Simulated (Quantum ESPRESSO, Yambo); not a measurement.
# Quasiparticle gap of TeWS (2H monolayer (Janus)) in Yambo, part 3 of 3

Aim: the G0W0 gap of TeWS (2H monolayer (Janus)) on PBE with spin-orbit coupling, step by step.

Quantum ESPRESSO 7.5 and Yambo 5.3.0; PBE and many-body steps on it, plane waves. Known limits of the many-body steps: not at the basis limit.

So far. Step 3 (Bands along the symmetry lines): The gap is 1.152 eV, as in the run before at this level. Step 4 (Empty states on the mesh, 6×6×1 mesh, 146 bands): On this mesh the gap is 1.152 eV.

### 6. Screening and self-energy, 6×6×1 mesh, 146 bands, screening to 74.8 eV

G0W0 replaces the xc potential by the self-energy, built once from these orbitals. Only a window of levels is corrected, while the sums run over the empty bands that the input names.

This step: G0W0 on PBE with spin-orbit coupling, plane waves, norm-conserving pseudopotentials.

Input file gw3.in:

```
HF_and_locXC
gw0
dyson
ppa
em1d
rim_cut
rim_w
RandQpts= 3000000
RandGvec= 100 RL
CUTGeo= "slab z"
RandGvecW= 9 RL
EXXRLvcs= 88 Ry
VXCRLvcs= 352 Ry
Chimod= "HARTREE"
% BndsRnXp
 1 | 146 |
%
NGsBlkXp= 5.5 Ry
% LongDrXp
 1 | 1 | 0 |
%
% GbndRnge
 1 | 146 |
%
DysSolver= "n"
ExtendOut
PPAPntXp= 27.21138 eV
% QPkrange
 1 | 1 | 41 | 48 |
 7 | 7 | 41 | 48 |
%
```

Started as:

```console
$ OMP_NUM_THREADS=1 mpirun -n 4 yambo -F gw3.in -J gw3 -C gw3 > gw3.log
```

Log:

```text
 Yambo, version 5.3.0

 [02] CORE Variables Setup
 =========================

  [... cell, symmetries and grids as in the set-up ...]

  [02.05] Energies & Occupations
  ==============================

  [X] === General ===
  [X] Electronic Temperature                        :  0.000000  0.000000 [eV K]
  [X] Bosonic    Temperature                        :  0.000000  0.000000 [eV K]
  [X] Finite Temperature mode                       : no
  [X] El. density                                   :  0.27989E+24 [cm-3]
  [X] Fermi Level                                   :  2.443785 [eV]

  [X] === Gaps and Widths ===
  [X] Conduction Band Min                           :  1.151532 [eV]
  [X] Valence Band Max                              :  0.000000 [eV]
  [X] Filled Bands                                  :   44
  [X] Empty Bands                                   :   45  146
  [X] Direct Gap                                    :  1.284076 [eV]
  [X] Direct Gap localized at k                     :   7
  [X] Indirect Gap                                  :  1.151532 [eV]
  [X] Indirect Gap between kpts                     :   1   7
  [X] Last valence band width                       :  0.944628 [eV]
  [X] 1st conduction band width                     :  1.387342 [eV]

 [03] Transferred momenta grid and indexing
 ==========================================

 IBZ Q-points                                      :   7
 BZ  Q-points                                      :   36

 K/Q-points units:
 rlu = crystal or reduced units; cc = cartesian coordinates; iku = interal k-units

 Q [1]          [rlu]:  0.000000  0.000000  0.000000
 Q [2]          [rlu]:  0.91382E-17  0.16667       0.0000
 Q [3]          [rlu]:  0.18276E-16  0.33333       0.0000
 Q [4]          [rlu]: -0.27415E-16 -0.50000       0.0000
 Q [5]          [rlu]:  0.166667  0.166667  0.000000
 Q [6]          [rlu]:  0.166667  0.333333  0.000000
 Q [7]          [rlu]:  0.333333  0.333333  0.000000

 [04] Coloumb potential Random Integration (RIM)
 ===============================================

 Performing RIM of v_slab

  [04.01] RIM initialization
  ==========================

  * Diagonal components only detected *

  8 x (sBL volume)        :  0.051960 [a.u.]
  sBZ random points       :  3000000
  Points outside the sBZ  :  24001124
  RL volume               :  0.233818 [a.u.]
  Integrated volume       :  0.233807 [a.u.]

  [04.02] RIM integrals
  =====================

  Gamma point sphere radius             :  0.044606 [a.u.]
  Points outside the sphere             :  2398760
  [Int_sBZ(q=0) 1/q^2]*(Vol_sBZ)^(-1/3) =:  7.595424
                                 should be <:  7.795600

  Summary of Coulomb integrals for non-metallic bands |Q|[au] RIM/Bare

  Q [1] 0.100000E-4 0.974322 * Q [2] 0.189973 1.052778
  Q [5] 0.329043 1.037860 * Q [3] 0.379946 1.031177
  Q [6] 0.502622 1.019409 * Q [4] 0.569919 1.015517
  Q [7] 0.658086 1.011485
  Non-periodic chartesian directions : none
  Optical renormalization            :  30.23562 [au]
  Polarizability dimension           : length

 [05] Coloumb potential CutOffslab
 =================================

 Cut directionsZ
 Slab Cutoff:Z
 Symmetry test passed : yes

 [06] Dipoles
 ============

  [06.01] Setup: observables and procedures
  =========================================

  [WARNING] [x,Vnl] slows the Dipoles computation. To neglect it rename the ns.kb_pp file

 [07] Dynamic Dielectric Matrix (PPA)
 ====================================

 [WR./gw3//ndb.pp]---------------------------------------------------------------
  Brillouin Zone Q/K grids (IBZ/BZ)                :    7   36    7   36
  RL vectors                                       :  17995 [WF]
  Coulomb cutoff potential                         : slab z
  Electronic Temperature                           :  0.000000 [K]
  Bosonic    Temperature                           :  0.000000 [K]
  PPA    diel. fun.  energies                      : Perdew, Burke & Ernzerhof(X)+Perdew, Burke & Ernzerhof(C)
  wavefunctions                                    : Perdew, Burke & Ernzerhof(X)+Perdew, Burke & Ernzerhof(C)
  Global Gauge                                     : length
  X matrix size                                    :  293
  X band range                                     :    1  146
  X e/h energy range                               : -1.000000 -1.000000 [eV]
  X Time ordering                                  : R
  X Hxc Kernel                                     : HARTREE
  X Drude frequency                                :  0.000000  0.000000
  X poles                                          :  100.0000 [o/o]
  RL vectors in the sum                            :  17995
  [r,Vnl] included                                 : yes
  Field direction                                  :  0.707107E-5  0.707107E-5   0.00000
  BZ energy Double Grid                            : no
  BZ energy DbGd points                            : 0
  BZ Q point size factor                           : -1.000000
  X Optical Averaged directions                    : none

 [08] Local Exchange-Correlation + Non-Local Fock
 ================================================

 [VXC] Plane waves :  118015
 [EXS] Plane waves :  14875

 QP @ state[ 1 ] K range:  1  1
 QP @ state[ 1 ] b range:   41   48
 QP @ state[ 2 ] K range:   7   7
 QP @ state[ 2 ] b range:   41   48

 [xc] Functional : Perdew, Burke & Ernzerhof(X)+Perdew, Burke & Ernzerhof(C)
 [xc] LIBXC used to calculate xc functional
  PP Number of Atomic Species                      :  3
  NLCC RL compoments                               :  118015
  PP Number of Atomic Species                      :  3
  NLCC RL compoments                               :  118015

 [xc] E_xc :  -30.36148 [Ha]
      E_xc :  -60.72295 [Ry]

  Local XC kind (lXC) : Perdew, Burke & Ernzerhof(X)+Perdew, Burke & Ernzerhof(C)
  Non-Local XC kind (nlXC) : Hartree-Fock

  Corrections @ K [1] :  [eV]
 <41|nlXC|41> = -16.52641  0.97333E-18 <41|lXC|41> = -15.69147  0.81305E-17
 <42|nlXC|42> = -16.52642  0.11776E-16 <42|lXC|42> = -15.69147 -0.16595E-16
 <43|nlXC|43> = -14.77858 -0.80707E-17 <43|lXC|43> = -14.09220 -0.47204E-16
 <44|nlXC|44> = -14.77858 -0.37955E-18 <44|lXC|44> = -14.09220  0.000000
 <45|nlXC|45> = -10.61823  0.58804E-18 <45|lXC|45> = -14.96656  0.88508E-17
 <46|nlXC|46> = -10.61823  0.25767E-17 <46|lXC|46> = -14.96655  0.32269E-17
 <47|nlXC|47> = -10.61336  0.25471E-17 <47|lXC|47> = -15.02590  0.12446E-16
 <48|nlXC|48> = -10.61335  0.56375E-18 <48|lXC|48> = -15.02588  0.25815E-16

  Corrections @ K [7] :  [eV]
 <41|nlXC|41> = -16.74704 -0.10949E-17 <41|lXC|41> = -14.17596 -0.94408E-16
 <42|nlXC|42> = -16.61915 -0.44100E-17 <42|lXC|42> = -14.09810  0.47204E-16
 <43|nlXC|43> = -15.39696  0.80704E-17 <43|lXC|43> = -14.91042  0.000000
 <44|nlXC|44> = -14.33854 -0.62500E-17 <44|lXC|44> = -14.31232  0.000000
 <45|nlXC|45> = -11.66177  0.26821E-18 <45|lXC|45> = -15.92095 -0.94408E-16
 <46|nlXC|46> = -11.82125 -0.14264E-17 <46|lXC|46> = -15.93223  0.18882E-15
 <47|nlXC|47> = -9.961172  0.20186E-17 <47|lXC|47> = -14.51962  0.47204E-16
 <48|nlXC|48> = -10.03738 -0.21921E-17 <48|lXC|48> = -14.55657 -0.11801E-16

  [08.01] Hartree-Fock occupations report
  =======================================

  [Hartree-Fock] === General ===
  [Hartree-Fock] Electronic Temperature             :  0.000000  0.000000 [eV K]
  [Hartree-Fock] Bosonic    Temperature             :  0.000000  0.000000 [eV K]
  [Hartree-Fock] Finite Temperature mode            : no
  [Hartree-Fock] El. density                        :  0.27989E+24 [cm-3]
  [Hartree-Fock] Fermi Level                        :  2.443785 [eV]

  [Hartree-Fock] === Gaps and Widths ===
  [Hartree-Fock] Conduction Band Min                :  1.201687 [eV]
  [Hartree-Fock] Valence Band Max                   : -0.158767 [eV]
  [Hartree-Fock] Filled Bands                       :   44
  [Hartree-Fock] Empty Bands                        :   45  146
  [Hartree-Fock] Direct Gap                         :  1.670009 [eV]
  [Hartree-Fock] Direct Gap localized at k          :   5
  [Hartree-Fock] Indirect Gap                       :  1.360454 [eV]
  [Hartree-Fock] Indirect Gap between kpts          :   7   5
  [Hartree-Fock] Last valence band width            :  0.785861 [eV]
  [Hartree-Fock] 1st conduction band width          :  5.685513 [eV]

 [09] Dyson equation: Newton solver
 ==================================

  [09.01] RIM-W interpolation
  ===========================

  [WARNING] RIM-W works only for 2D semiconductors with slab cutoff
  Found compatible q grid: 2D
  q_min[ 1 ]:  0.16667      0.11904E-11   0.0000     [rlu]
   0.166667  0.083333  0.000000 [iku]
  q_min[ 2 ]:  0.91382E-17  0.16667       0.0000     [rlu]
   0.91382E-17  0.16667       0.0000     [iku]
  G-vectors :   9
  G-vectors loaded:   63
  Number of interpolated frequencies:  2

  Evaluating coefficients q = 0
  Evaluating coefficients q = 0

  [09.02] RIM-W integrals
  =======================

  8 x (sBL volume)        :  0.051960 [a.u.]
  sBZ random points       :  3000000
  Points outside the sBZ  :  24001124
  RL volume               :  0.233818 [a.u.]
  Integrated volume       :  0.233807 [a.u.]

  [09.03] RIM integrals
  =====================

  Comparison between head Wc = W - v averages: < Wc > [au] RIM-W/RIM

   < -Wc [Q = 1] > 0.433101E-1 0.725469E-4 * < -Wc [Q = 2] > 0.005647 0.005450
   < -Wc [Q = 3] > 0.100073E-2 0.981390E-3 * < -Wc [Q = 4] > 0.338459E-3 0.334916E-3
   < -Wc [Q = 5] > 0.001455 0.001420 * < -Wc [Q = 6] > 0.477962E-3 0.472567E-3
   < -Wc [Q = 7] > 0.227840E-3 0.226335E-3

  Comparison between head Wc = W - v averages: < Wc > [au] RIM-W/RIM

   < -Wc [G = 1,G`=0] > 0.433101E-1 0.725469E-4 * < -Wc [G = 2,G`=0] >-0.002595 0.000000
   < -Wc [G = 3,G`=0] >-0.002595 0.000000 * < -Wc [G = 4,G`=0] >-0.156633E-4  0.00000
   < -Wc [G = 5,G`=0] >-0.156592E-4  0.00000 * < -Wc [G = 6,G`=0] > 0.174228E-3  0.00000
   < -Wc [G = 7,G`=0] > 0.174229E-3  0.00000 * < -Wc [G = 8,G`=0] >-0.216938E-4  0.00000
   < -Wc [G = 9,G`=0] >-0.216949E-4  0.00000

 [10] G0W0 (W PPA)
 =================

 [  GW  ] Bands range     :    1  146
 [GW/PPA] G damping       :  0.100000 [eV]

 QP @ state[ 1 ] K range:  1  1
 QP @ state[ 1 ] b range:   41   48
 QP @ state[ 2 ] K range:   7   7
 QP @ state[ 2 ] b range:   41   48

  Sc/G bands                                       :    1  146
  Sc/G damping                                     :  0.100000 ev
  Sc bands terminator                              : no
  Sx RL components                                 :  14875

  QP @ state[ 1 ] K range                          :  1  1
  QP @ state[ 1 ] b range                          :   41   48
  QP @ state[ 2 ] K range                          :   7   7
  QP @ state[ 2 ] b range                          :   41   48
  GF energies kind                                 : Perdew, Burke & Ernzerhof(X)+Perdew, Burke & Ernzerhof(C)
  GF WF`s kind                                     : Perdew, Burke & Ernzerhof(X)+Perdew, Burke & Ernzerhof(C)
  Xs energies kind                                 : Perdew, Burke & Ernzerhof(X)+Perdew, Burke & Ernzerhof(C)
  Xs WF`s kind                                     : Perdew, Burke & Ernzerhof(X)+Perdew, Burke & Ernzerhof(C)

 [14] Game Over & Game summary
```

This step gave:

* G0W0 gap on the points computed: 2.144 eV
* starting gap on the mesh: 1.152 eV
* k of the valence top: 0, 0, 0
* k of the conduction bottom: 0.3333, 0.3333, 0
* least direct G0W0 gap on the computed points: 2.164 eV
* Z at the valence top: 0.7394
* Z at the conduction bottom: 0.7339

The gap on the mesh goes from 1.15 eV to 2.14 eV, a correction of +0.99 eV.

Limits: finite bands, cutoff and mesh. v1 is the top filled band, c1 the lowest empty one. The levels before and after the correction (eV, zero at the valence-band top of each column):

|  | conduction bottom | valence top |
| --- | --- | --- |
| Kohn-Sham | 1.15 | 0.00 |
| G0W0 | 2.14 | 0.00 |

|  | level | energy (eV) |
| --- | --- | --- |
| Kohn-Sham | Γ v3 | -0.899 |
| Kohn-Sham | Γ v2-v1 | 0.000 |
| Kohn-Sham | Γ c1-c2 | 2.539 |
| Kohn-Sham | Γ c3 | 2.590 |
| Kohn-Sham | (0.333 0.333 0) v3 | -2.249 |
| Kohn-Sham | (0.333 0.333 0) v2 | -0.556 |
| Kohn-Sham | (0.333 0.333 0) v1 | -0.133 |
| Kohn-Sham | (0.333 0.333 0) c1 | 1.152 |
| Kohn-Sham | (0.333 0.333 0) c2 | 1.181 |
| Kohn-Sham | (0.333 0.333 0) c3 | 2.359 |
| G0W0 | Γ v3 | -0.703 |
| G0W0 | Γ v2-v1 | 0.000 |
| G0W0 | Γ c1-c2 | 3.391 |
| G0W0 | Γ c3 | 3.436 |
| G0W0 | (0.333 0.333 0) v3 | -2.547 |
| G0W0 | (0.333 0.333 0) v2 | -0.396 |
| G0W0 | (0.333 0.333 0) v1 | -0.020 |
| G0W0 | (0.333 0.333 0) c1 | 2.144 |
| G0W0 | (0.333 0.333 0) c2 | 2.169 |
| G0W0 | (0.333 0.333 0) c3 | 3.226 |

### 7. Where the time went

Times are wall times on the hardware named with each run, good to a factor of about two.

| step | time | memory (GiB) |
| --- | --- | --- |
| ground state | 2.7 min | 1.9 |
| bands along the symmetry lines | 64 s | 1.1 |
| empty states on the mesh | 94 s | 1.9 |

### 8. Outcome

| Quantity | Value |
| --- | --- |
| PBE gap | 1.15 eV, indirect |
| G0W0 gap on the mesh | 2.14 eV |
| GW settings | 6×6×1 mesh, 146 bands, screening to 74.8 eV, Godby-Needs plasmon pole |
| known limits | not at the basis limit |

What this shows: G0W0 moves the gap on the mesh from 1.15 eV to 2.14 eV (+0.99 eV), with Z of 0.74 and 0.73 at the edges. Only 2 of the mesh's irreducible points were corrected, so a valley elsewhere could overtake. The dearest step here is «screening and self-energy». Bands and cutoff are finite, so the gap is not at the basis limit. The miss can reach some tenths of an eV and take either sign; the mesh is an error of its own. In the G0W0 run levels were corrected at 2 k points alone, so a gap called «on the mesh» is the least over those, and an edge elsewhere would be missed.

[Paths, hosts, dates, memory and timing lines, banners, echoed tables and standing remarks are left out of the program output.]

[Logs are printed without paths, hosts, clocks, repeated set-up lines and the standing remarks that a program may print on its own settings, such as how far it seeks lower states.]

[Runs of the session that timed out or met a known fault of the program may be left out.]

[Hosts, paths, dates, database ids (printed as entryN), source tags and the programs' standing remarks are cut or masked in the printed files.]
